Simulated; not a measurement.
# Confinement in Ge nanowires along [110]: gap against diameter

**Method.** Plane waves with PAW datasets (set soft 1), PBE, Fermi-Dirac smearing of 0.05 eV, no spin-orbit coupling. Wires are cut from the diamond or zincblende crystal (a = 5.76 Å) about an axis along [110], dangling bonds closed with hydrogen, then atoms and period are relaxed with 6.8 Å of vacuum. The cross-section is A = n Ω / c for n atoms of volume Ω = 23.89 Å³ in the period c as cut, and d = 2√(A/π). The electron mass is read from the curvature at the lowest conduction point of the path. Gaps are in eV and d in Å.

```
 n  d (Å)  electron mass (mₑ)  place of the minimum (Γ = 0, Z = 1)    10/d     gap
12    9.5                0.10                                 0.00   1.056   1.818
15   10.6                0.10                                 0.00  0.9449   1.593
16   10.9                0.11                                 0.00  0.9149   1.506
17   11.3                0.10                                 0.00  0.8875   1.416
24   13.4                0.10                                 0.00   0.747    1.21
36   16.4                0.10                                 0.00  0.6099  0.9955
42   17.7                0.10                                 0.00  0.5647  0.9037
58   20.8                0.09                                 0.00  0.4805  0.7659
```

One run is withheld: n = 23, with 10/d = 0.763. Fit a straight line gap = a + b × 10/d to the 8 rows shown and predict it.

**Fit.** The means are 0.7757 for 10/d and 1.276 for gap. The sum of products of deviations is 0.5309 and the sum of squares in 10/d is 0.2993, so b = 0.5309 / 0.2993 = 1.774 and a = 1.276 − (1.774) × 0.7757 = −0.1002. The residuals' standard deviation, with 6 degrees of freedom, is σ = 0.033.

**Prediction.** gap = −0.1002 + (1.774) × 0.763 = 1.253. The run gave 1.268, so the prediction less the run is −0.015. The standard error of a prediction there, σ√(1 + 1/8 + (0.763 − 0.7757)²/0.2993), is 0.035, and the miss is 0.42 times that, for a point between the fitted rows. With so few rows σ is itself uncertain.

The gap falls at every step as the wire thickens, from 1.82 eV at 9.5 Å to 0.77 eV at 20.8 Å. HSE06, on a thin mesh at the same atoms, adds 0.65 to 0.74 eV for the 6 thinnest wires run.

Caveats: Kohn-Sham gaps, smaller than quasiparticle gaps; a line in 1/d is a convenient form over this range and not a law, since thin wires feel the shape of their surface. Series of this kind are told only where this holds: four wires or more with gaps above 0.35 eV (compound wires with polar facets were set aside first). 6 of 6 did. Runs on some systems are kept out of this data set, so the series may lack members.

Measured cost of this study's runs, whether or not they are used above (cutoff 420 eV), on shared hosts:

| run | level | formula | atoms | k-mesh | hardware | runs | wall time |
| --- | --- | --- | --- | --- | --- | --- | --- |
| cell relaxation | PBE | various | 24 to 39 | 1×1×20 | 4 threads of Arm Neoverse V2 | 4 | 3.7 to 9.9 min each |
| SCF, bands and DOS | PBE | various | 24 to 39 | 1×1×20 | 4 threads of Arm Neoverse V2 | 4 | 3.2 to 16 min each |
| SCF | HSE06 | various | 24 to 39 | 1×1×8 | 4 threads of Arm Neoverse V2 | 4 | 7.3 to 22 min each |
| cell relaxation | PBE | Ge4H3; Ge3H2 | 28 to 40 | 1×1×20 | 4 threads of Arm Neoverse V1 | 2 | 4.1 to 13 min each |
| SCF, bands and DOS | PBE | Ge4H3; Ge3H2 | 28 to 40 | 1×1×20 | 4 threads of Arm Neoverse V1 | 2 | 4.7 to 20 min each |
| SCF | HSE06 | Ge4H3; Ge3H2 | 28 to 40 | 1×1×8 | 4 threads of Arm Neoverse V1 | 2 | 11 to 60 min each |
| cell relaxation | PBE | Ge9H5; Ge21H10; Ge29H12 | 56 to 82 | 1×1×20 | 1 × NVIDIA GB200 (shared by up to 2 runs) with 16 threads of Arm Neoverse V2 | 3 | 15 to 81 s each |
| SCF, bands and DOS | PBE | Ge9H5; Ge21H10; Ge29H12 | 56 to 82 | 1×1×20 | 1 × NVIDIA GB200 (shared by up to 2 runs) with 16 threads of Arm Neoverse V2 | 3 | 20 to 80 s each |

[Logs are printed without paths, hosts, clocks, repeated set-up lines and the standing remarks that a program may print on its own settings, such as how far it seeks lower states.]
